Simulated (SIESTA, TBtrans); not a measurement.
# benzenediselenolate between adatoms on two Au(111) faces, 3 x 3 cell: electron transport, part 2 of 3

A study of how the conductance of benzenediselenolate between adatoms on two Au(111) faces, 3 x 3 cell changes with the level of theory. The current runs along the third cell vector; the first and last atoms are layers of the leads.

SIESTA 5.4.2 and TBtrans 5.4.2; PBE, numerical atomic orbitals (DZP), PseudoDojo norm-conserving files converted to PSML; other levels are named step by step (the session's first sound run).

So far. Step 2 (One principal layer of the lead): SIESTA lists orbital radii in bohr. The longest on the lead's atoms, 6.13 bohr, is 3.24 Å, so two such orbitals overlap up to 6.49 Å; the nearest atoms of layers two apart are 9.78 Å apart. The projectors of the pseudopotentials let the Hamiltonian reach a little farther than the overlap.

### Step 3. The junction at zero bias, case PBE, DZP

This step: PBE, numerical atomic orbitals (DZP), PseudoDojo norm-conserving files converted to PSML; periodic run of the junction (SIESTA 5.4.2).

The junction runs as a periodic cell, and its Hamiltonian is saved for the transmission.

Input file DEV.fdf:

```
SystemLabel DEV
NumberOfAtoms 86
NumberOfSpecies 4
%block ChemicalSpeciesLabel
  1 79 Au
  2 34 Se
  3 6 C
  4 1 H
%endblock ChemicalSpeciesLabel
LatticeConstant 1.0 Ang
%block LatticeVectors
  8.845906 0.000000 0.000000
  4.422953 7.660779 0.000000
  0.000000 0.000000 30.622717
%endblock LatticeVectors
AtomicCoordinatesFormat Ang
%block AtomicCoordinatesAndAtomicSpecies
  0.000000 0.000000 1.203775 1
  1.474318 2.553593 1.203775 1
  2.948635 5.107186 1.203775 1
  2.948635 0.000000 1.203775 1
  4.422953 2.553593 1.203775 1
  5.897271 5.107186 1.203775 1
  5.897271 0.000000 1.203775 1
  7.371588 2.553593 1.203775 1
  8.845906 5.107186 1.203775 1
  1.474318 0.851198 3.611326 1
  2.948635 3.404791 3.611326 1
  4.422953 5.958384 3.611326 1
  4.422953 0.851198 3.611326 1
  5.897271 3.404791 3.611326 1
  7.371588 5.958384 3.611326 1
  7.371588 0.851198 3.611326 1
  8.845906 3.404791 3.611326 1
  10.320223 5.958384 3.611326 1
  2.948635 1.702395 6.018877 1
  4.422953 4.255988 6.018877 1
  5.897271 6.809581 6.018877 1
  5.897271 1.702395 6.018877 1
  7.371588 4.255988 6.018877 1
  8.845906 6.809581 6.018877 1
  8.845906 1.702395 6.018877 1
  10.320223 4.255988 6.018877 1
  11.794541 6.809581 6.018877 1
  4.422953 2.553593 8.185672 1
  5.458916 0.759306 9.584646 2
  5.459634 0.758063 11.503661 3
  8.019042 7.343683 11.667422 4
  7.322494 1.834407 11.667423 4
  4.410270 0.152293 12.204467 3
  6.508912 1.363980 12.204467 3
  4.410270 0.152293 13.603148 3
  6.508912 1.363980 13.603148 3
  8.019042 7.343683 14.140193 4
  7.322493 1.834407 14.140194 4
  5.459633 0.758063 14.303955 3
  5.458915 0.759306 16.222970 2
  4.422953 2.553593 17.621944 1
  1.474318 0.851198 19.788740 1
  2.948635 3.404791 19.788740 1
  4.422953 5.958384 19.788740 1
  4.422953 0.851198 19.788740 1
  5.897271 3.404791 19.788740 1
  7.371588 5.958384 19.788740 1
  7.371588 0.851198 19.788740 1
  8.845906 3.404791 19.788740 1
  10.320223 5.958384 19.788740 1
  2.948635 1.702395 22.196290 1
  4.422953 4.255988 22.196290 1
  5.897271 6.809581 22.196290 1
  5.897271 1.702395 22.196290 1
  7.371588 4.255988 22.196290 1
  8.845906 6.809581 22.196290 1
  8.845906 1.702395 22.196290 1
  10.320223 4.255988 22.196290 1
  11.794541 6.809581 22.196290 1
  0.000000 0.000000 24.603841 1
  1.474318 2.553593 24.603841 1
  2.948635 5.107186 24.603841 1
  2.948635 0.000000 24.603841 1
  4.422953 2.553593 24.603841 1
  5.897271 5.107186 24.603841 1
  5.897271 0.000000 24.603841 1
  7.371588 2.553593 24.603841 1
  8.845906 5.107186 24.603841 1
  1.474318 0.851198 27.011392 1
  2.948635 3.404791 27.011392 1
  4.422953 5.958384 27.011392 1
  4.422953 0.851198 27.011392 1
  5.897271 3.404791 27.011392 1
  7.371588 5.958384 27.011392 1
  7.371588 0.851198 27.011392 1
  8.845906 3.404791 27.011392 1
  10.320223 5.958384 27.011392 1
  2.948635 1.702395 29.418942 1
  4.422953 4.255988 29.418942 1
  5.897271 6.809581 29.418942 1
  5.897271 1.702395 29.418942 1
  7.371588 4.255988 29.418942 1
  8.845906 6.809581 29.418942 1
  8.845906 1.702395 29.418942 1
  10.320223 4.255988 29.418942 1
  11.794541 6.809581 29.418942 1
%endblock AtomicCoordinatesAndAtomicSpecies
XC.Functional GGA
XC.Authors PBE
PAO.BasisSize DZP
PAO.EnergyShift 0.01 Ry
PAO.SplitNorm 0.15
Mesh.Cutoff 300 Ry
ElectronicTemperature 300 K
Spin non-polarized
MaxSCFIterations 200
SCF.MustConverge true
SCF.DM.Tolerance 0.0001
SCF.H.Tolerance 0.001 eV
SCF.Mixer.Method Pulay
SCF.Mixer.Weight 0.05
SCF.Mixer.History 10
WriteMullikenPop 1
%block kgrid.MonkhorstPack
  4 0 0 0.0
  0 4 0 0.0
  0 0 2 0.0
%endblock kgrid.MonkhorstPack
%block TS.Elecs
  Left
  Right
%endblock TS.Elecs
%block TS.Elec.Left
  HS ELEC.TSHS
  chemical-potential Left
  semi-inf-direction -A3
  electrode-position 1
  bulk false
  Eta 0.0001 eV
  Out-of-core true
  tbt.Out-of-core false
%endblock TS.Elec.Left
%block TS.Elec.Right
  HS ELEC.TSHS
  chemical-potential Right
  semi-inf-direction +A3
  electrode-position end -1
  bulk false
  Eta 0.0001 eV
  Out-of-core true
  tbt.Out-of-core false
%endblock TS.Elec.Right
%block TS.ChemPots
  Left
  Right
%endblock TS.ChemPots
%block TS.ChemPot.Left
  mu V/2
  contour.eq
    begin
      C-Left
      T-Left
    end
%endblock TS.ChemPot.Left
%block TS.Contour.C-Left
  part circle
  from -130.0 eV + V/2 to -10 kT + V/2
  points 40
  method g-legendre
%endblock TS.Contour.C-Left
%block TS.Contour.T-Left
  part tail
  from prev to inf
  points 10
  method g-fermi
%endblock TS.Contour.T-Left
%block TS.ChemPot.Right
  mu -V/2
  contour.eq
    begin
      C-Right
      T-Right
    end
%endblock TS.ChemPot.Right
%block TS.Contour.C-Right
  part circle
  from -130.0 eV - V/2 to -10 kT - V/2
  points 40
  method g-legendre
%endblock TS.Contour.C-Right
%block TS.Contour.T-Right
  part tail
  from prev to inf
  points 10
  method g-fermi
%endblock TS.Contour.T-Right
TS.Elecs.Neglect.Principal true
TS.Contours.Eq.Pole 2.5 eV
%block TS.Contours.nEq
  neq
%endblock TS.Contours.nEq
%block TS.Contour.nEq.neq
  part line
  from -|V|/2 - 5 kT to |V|/2 + 5 kT
  delta 0.02 eV
  method mid-rule
%endblock TS.Contour.nEq.neq
SaveElectrostaticPotential true
DM.UseSaveDM true
SolutionMethod diagon
TS.HS.Save true
```

The run is started by

```console
$ OMP_NUM_THREADS=1 mpirun -n 4 siesta DEV.fdf > dzp.scf0.out
```

What it wrote:

```text
[set-up: chosen lines alone; mixer, timer, moment and ruler lines and repeats of a warning are left out throughout]
                           *  WELCOME TO SIESTA  *
reinit: Reading from file DEV.fdf
reinit: System Label: DEV
Semicore shell(s) with  8 electrons included in the valence for Au
Semicore shell(s) with 10 electrons included in the valence for Se
# WARNING: This information might be incomplete!
siesta: System type = bulk
initatomlists: Number of atoms, orbitals, and projectors:     86  1540  1954
redata: Spin configuration                          = none
redata: Mesh Cutoff                                 =   300.0000 Ry
redata: Max. number of SCF Iter                     =      200
Total number of electrons:  1466.000000
siesta: k-grid: Number of k-points = 23
Attempting to read DM from file... Failed...
InitMesh: MESH = 80 x 80 x 320 = 2048000
InitMesh: Mesh cutoff (required, used) =   300.000   301.395 Ry
[...]
iscf     Eharris(eV)        E_KS(eV)     FreeEng(eV)     dDmax    Ef(eV) dHmax(eV)
   scf:    1  -303275.163976  -305025.264573  -305025.325281  1.901970  0.129412 93.060148
   scf:    2  -298791.340510  -303877.057869  -303877.173820  1.371626 -0.774624134.941325
   scf:    3  -304922.622515  -305688.011088  -305688.088019  1.181009 -0.725902 37.502089
   scf:    4  -305904.738098  -305810.505759  -305810.614700  0.223222 -1.256259 19.860125
   scf:    5  -305813.425836  -305878.958368  -305879.023135  1.007326 -2.219560 27.106218
   scf:    6  -305969.659150  -305939.212325  -305939.300190  0.668978 -2.425263  7.282501
   scf:    7  -305955.383883  -305949.491554  -305949.568629  0.126605 -2.612011  6.164131
   scf:    8  -305955.997938  -305953.936113  -305954.007656  0.093222 -2.738270  2.455034
   scf:    9  -305954.061465  -305954.312704  -305954.380106  0.062493 -2.715881  2.472758
   scf:   10  -305953.523564  -305954.096096  -305954.161396  0.045626 -2.667680  3.054790
   scf:   11  -305955.082629  -305954.851492  -305954.918599  0.028646 -2.706493  0.752112
   scf:   12  -305954.495006  -305954.794926  -305954.863789  0.040161 -2.713698  1.323665
   scf:   13  -305954.928168  -305954.922095  -305954.990368  0.024020 -2.700543  0.116906
   scf:   14  -305954.909227  -305954.920884  -305954.989620  0.012997 -2.704740  0.495464
   scf:   15  -305954.930457  -305954.926052  -305954.994778  0.001564 -2.705582  0.410699
   scf:   16  -305954.925015  -305954.931795  -305955.000394  0.008373 -2.703877  0.147485
   scf:   17  -305954.934876  -305954.933551  -305955.002652  0.003735 -2.709050  0.147323
   scf:   18  -305954.935753  -305954.935055  -305955.004299  0.002804 -2.710545  0.040413
   scf:   19  -305954.935267  -305954.935177  -305955.004464  0.000643 -2.711627  0.030674
   scf:   20  -305954.934939  -305954.935170  -305955.004515  0.001461 -2.712613  0.033828
   scf:   21  -305954.935240  -305954.935248  -305955.004594  0.000768 -2.713055  0.010083
   scf:   22  -305954.935245  -305954.935250  -305955.004621  0.000282 -2.713674  0.003821
   scf:   23  -305954.935240  -305954.935247  -305955.004633  0.000189 -2.713980  0.002044
   scf:   24  -305954.935232  -305954.935240  -305955.004637  0.000164 -2.714235  0.001328
   scf:   25  -305954.935238  -305954.935239  -305955.004637  0.000030 -2.714284  0.000980
SCF Convergence by DM+H criterion
max |DM_out - DM_in|         :     0.0000303096
max |H_out - H_in|      (eV) :     0.0009795863
SCF cycle converged after 25 iterations
[...]
siesta: E_KS(eV) =          -305954.9352
[...]
Max    0.810516    constrained
[...]
[... cut ...]
[...]
siesta: Final energy (eV):
siesta:  Band Struct. =  -49137.434923
siesta:       Kinetic =   90525.427798
siesta:       Hartree =  761512.496967
siesta:         Edftu =       0.000000
siesta:       Eso     =       0.000000
siesta:    Ext. field =       0.000000
siesta:         Exch. =  -50965.938313
siesta:         Corr. =   -3144.631312
siesta:     Bulk bias =       0.000000
siesta:   Exch.-corr. =  -54110.569625
siesta:  Ion-electron =-1623736.341057
siesta:       Ion-ion =  519854.050678
siesta:       Ekinion =       0.000000
siesta: D3 dispersion =       0.000000
siesta:         Total = -305954.935239
siesta:         Fermi =      -2.714284
[...]
WARNING: BASIS_ENTHALPY and BASIS_HARRIS_ENTHALPY files are deprecated. They will be removed in future releases.
[...]
dhscf: Vacuum level (max, mean) =    2.029336    1.838483 eV
[...]
Job completed
Job completed
```

Wall time 42 min (4 MPI ranks of Arm Neoverse V1, shared host); peak memory 1.7 GiB.

This step gave:

```
free energy  : -305955.0046 eV
Fermi energy : -2.714 eV
orbitals     : 1540
```

This run is periodic; the leads' self-energies come in only at the next step.

### Step 4. T(E) at 0 V, case PBE, DZP

This step: PBE, numerical atomic orbitals (DZP), PseudoDojo norm-conserving files converted to PSML; Hamiltonian of the periodic cell between leads' self-energies (TBtrans 5.4.2).

T(E) comes from the Green function of the saved Hamiltonian with both leads attached, energy by energy.

Input file TBT.fdf:

```
TS.Voltage 0 eV
TBT.HS DEV.TSHS
%block TBT.k
  4 0 0 0.0
  0 4 0 0.0
  0 0 1 0.0
%endblock TBT.k
%block TBT.Contour.line
  from -1.02 eV to 1.02 eV
  delta 0.04 eV
  method mid-rule
%endblock TBT.Contour.line
TBT.T.Bulk true
TBT.DOS.Gf true
TBT.T.Eig 3
TBT.Elecs.Eta 0.0001 eV
%include DEV.fdf
```

The run is started by

```console
$ OMP_NUM_THREADS=1 mpirun -n 4 tbtrans TBT.fdf > dzp.tbt0.out
```

What it wrote:

```text
[set-up: chosen lines alone; mixer, timer, moment and ruler lines and repeats of a warning are left out throughout]
                           *  WELCOME TO TBtrans  *
reinit: Reading from file TBT.fdf
reinit: System Label: DEV
tbt: Number of transport k-points = 10
tbt: Electronic temperature (reference)             =  300.0000 K
tbt: No applied bias
tbt:           >> Electrodes <<
tbt: >> Left
tbt:   Chemical shift                               =    0.000000 eV
tbt:   Electronic temperature                       =  300.000000 K
tbt:   Electrode self-energy imaginary Eta          =  0.1000E-03 eV
tbt: >> Right
tbt:   Chemical shift                               =    0.000000 eV
tbt:   Electronic temperature                       =  300.000000 K
tbt:   Electrode self-energy imaginary Eta          =  0.1000E-03 eV
ts:              >> TBtrans contour <<
 Left principal cell is perfect!
 Right principal cell is perfect!
Region (32): [A]-device
  [ 28 -- 59 ]
  [ 1 -- 27 ]
  [ 28 -- 34 ]
  [ 60 -- 86 ]
  [ 42 -- 59 ]
Region (3): [TRI] device region
tbt: [memory] sum of electrode and sparse: 52.497 MB
tbt: Estimated file size of DEV.TBT.nc: 3.022 MB
[...]
Currents (ensure entire Fermi function window):
Left -> Right, V [V] / I [A]:  0.00000     V /  0.00000     A
Left -> Right, V [V] / P [W]:  0.00000     V /  0.00000     W
```

It took 31 min on 4 MPI ranks; peak memory 0.65 GiB.

This step gave:

* transmission at the Fermi level: 0.2265
* open channels of the lead: 7.685
* conductance: 0.2365 G₀
* thermopower: 26.41 μV/K

One spin. Table of transmission by energy, zero at the Fermi level:

```
energy (eV)  transmission
     -1.000         0.974
     -0.960         0.969
     -0.880         0.971
     -0.840         0.977
     -0.800         0.986
     -0.720         0.998
     -0.680         0.993
     -0.640         0.976
     -0.560         0.924
     -0.520         0.929
     -0.440          1.35
     -0.400          1.51
     -0.360          1.50
     -0.280          1.04
     -0.240         0.716
     -0.200         0.522
     -0.120         0.364
     -0.080         0.336
     -0.040         0.264
      0.000         0.226
      0.040         0.203
      0.080         0.185
      0.120         0.170
      0.200         0.149
      0.240         0.158
      0.280         0.204
      0.360         0.304
      0.400         0.180
      0.440        0.0714
      0.520        0.0468
      0.560        0.0438
      0.640        0.0395
      0.680        0.0377
      0.720        0.0363
      0.800        0.0339
      0.840        0.0329
      0.880        0.0321
      0.960        0.0309
      1.000        0.0305
```

At the mean Fermi level; k in fractions of b1, b2. Transmission by k:

```csv
k1,k2,weight,t
-0.25,-9.19e-18,0.125,0.2501
0,0,0.0625,0.1145
0.5,1.84e-17,0.0625,0.2272
-0.25,0.25,0.125,0.2129
0,0.25,0.125,0.25
0.25,0.25,0.125,0.24
0.5,0.25,0.125,0.2222
-0.25,0.5,0.125,0.2228
0,0.5,0.0625,0.2267
0.5,0.5,0.0625,0.259
```

One spin. Open channels of the lead against energy, zero at the Fermi level:

energy (eV), open channels of the lead and a bar from the least value:
```
   -1.000       5.69 
   -0.960       5.68 
   -0.880       5.69 
   -0.840       5.69 
   -0.800       5.69 
   -0.720       5.69 
   -0.680       5.69 
   -0.640       5.69 
   -0.560       5.81 ##
   -0.520       5.81 ##
   -0.440       6.56 #############
   -0.400       6.56 #############
   -0.360       6.56 #############
   -0.280       7.68 ##############################
   -0.240       7.68 ##############################
   -0.200       7.68 ##############################
   -0.120       7.68 ##############################
   -0.080       7.68 ##############################
   -0.040       7.68 ##############################
    0.000       7.68 ##############################
    0.040       7.68 ##############################
    0.080       7.68 ##############################
    0.120       7.68 ##############################
    0.200       7.68 ##############################
    0.240       7.31 ########################
    0.280       7.31 ########################
    0.360       7.31 ########################
    0.400       7.31 ########################
    0.440       7.31 ########################
    0.520       7.31 ########################
    0.560       7.31 ########################
    0.640       7.31 ########################
    0.680       7.31 ########################
    0.720       7.31 ########################
    0.800       7.31 ########################
    0.840       7.31 ########################
    0.880       7.31 ########################
    0.960       7.31 ########################
    1.000       7.31 ########################
```

Table of eigenchannel transmission by energy, zero at the Fermi level:

```
energy (eV)  channel 1  channel 2  channel 3
     -1.000      0.973     4.1e-4     9.1e-5
     -0.920      0.967     7.0e-4     8.6e-5
     -0.880      0.970     9.6e-4     8.4e-5
     -0.800      0.984    0.00196     7.9e-5
     -0.720      0.993    0.00456     7.5e-5
     -0.640      0.963     0.0128     7.0e-5
     -0.600      0.924     0.0239     6.7e-5
     -0.520      0.817      0.112     6.4e-5
     -0.440      0.776      0.575     6.1e-5
     -0.360      0.950      0.550     5.8e-5
     -0.320      0.871      0.505     5.7e-5
     -0.240      0.442      0.274     5.7e-5
     -0.160      0.349     0.0663     5.8e-5
     -0.120      0.328     0.0361     5.9e-5
     -0.040      0.251     0.0133     6.2e-5
      0.000      0.218    0.00882     6.2e-5
      0.040      0.197    0.00609     6.1e-5
      0.120      0.167    0.00322     5.7e-5
      0.160      0.156    0.00243     5.5e-5
      0.240      0.157    0.00146     4.5e-5
      0.320      0.271     9.6e-4     4.2e-5
      0.360      0.304     8.0e-4     4.2e-5
      0.440     0.0707     5.9e-4     4.8e-5
      0.520     0.0463     4.5e-4     6.5e-5
      0.600     0.0410     3.3e-4     6.3e-5
      0.640     0.0391     2.9e-4     5.8e-5
      0.720     0.0360     2.3e-4     5.0e-5
      0.800     0.0337     1.9e-4     4.5e-5
      0.880     0.0319     1.5e-4     4.0e-5
      0.920     0.0313     1.4e-4     3.9e-5
      1.000     0.0304     1.2e-4     3.5e-5
```

The conductance is 0.236 G0. The largest eigenchannels at the Fermi level pass 0.22 and 0.0088 (means over the transverse mesh). The thermopower is positive, since T(E) falls through the Fermi level. By hand: With G0 = 2e²/h = 77.48 µS, G = 0.236 × 77.48 µS = 18.3 µS, a resistance of 54.6 kΩ a cell. Mott's formula S = −(π²k²T/3e) d ln T/dE has the factor 7.33 µV/K × eV at 300 K; T(−0.05 eV) = 0.2823 and T(+0.05 eV) = 0.1984 give a slope of -3.53 per eV and S ≈ 25.9 µV/K, against 26.4 from the full integral.

(Part 2 of 3 ends here.)

[Logs are printed without paths, hosts, clocks, repeated set-up lines and the standing remarks that a program may print on its own settings, such as how far it seeks lower states.]

[Hosts, paths, dates, database ids (printed as entryN), source tags and the programs' standing remarks are cut or masked in the printed files.]

[The hand estimate by Mott's formula is printed only where it lies within 25 % of the full integral.]
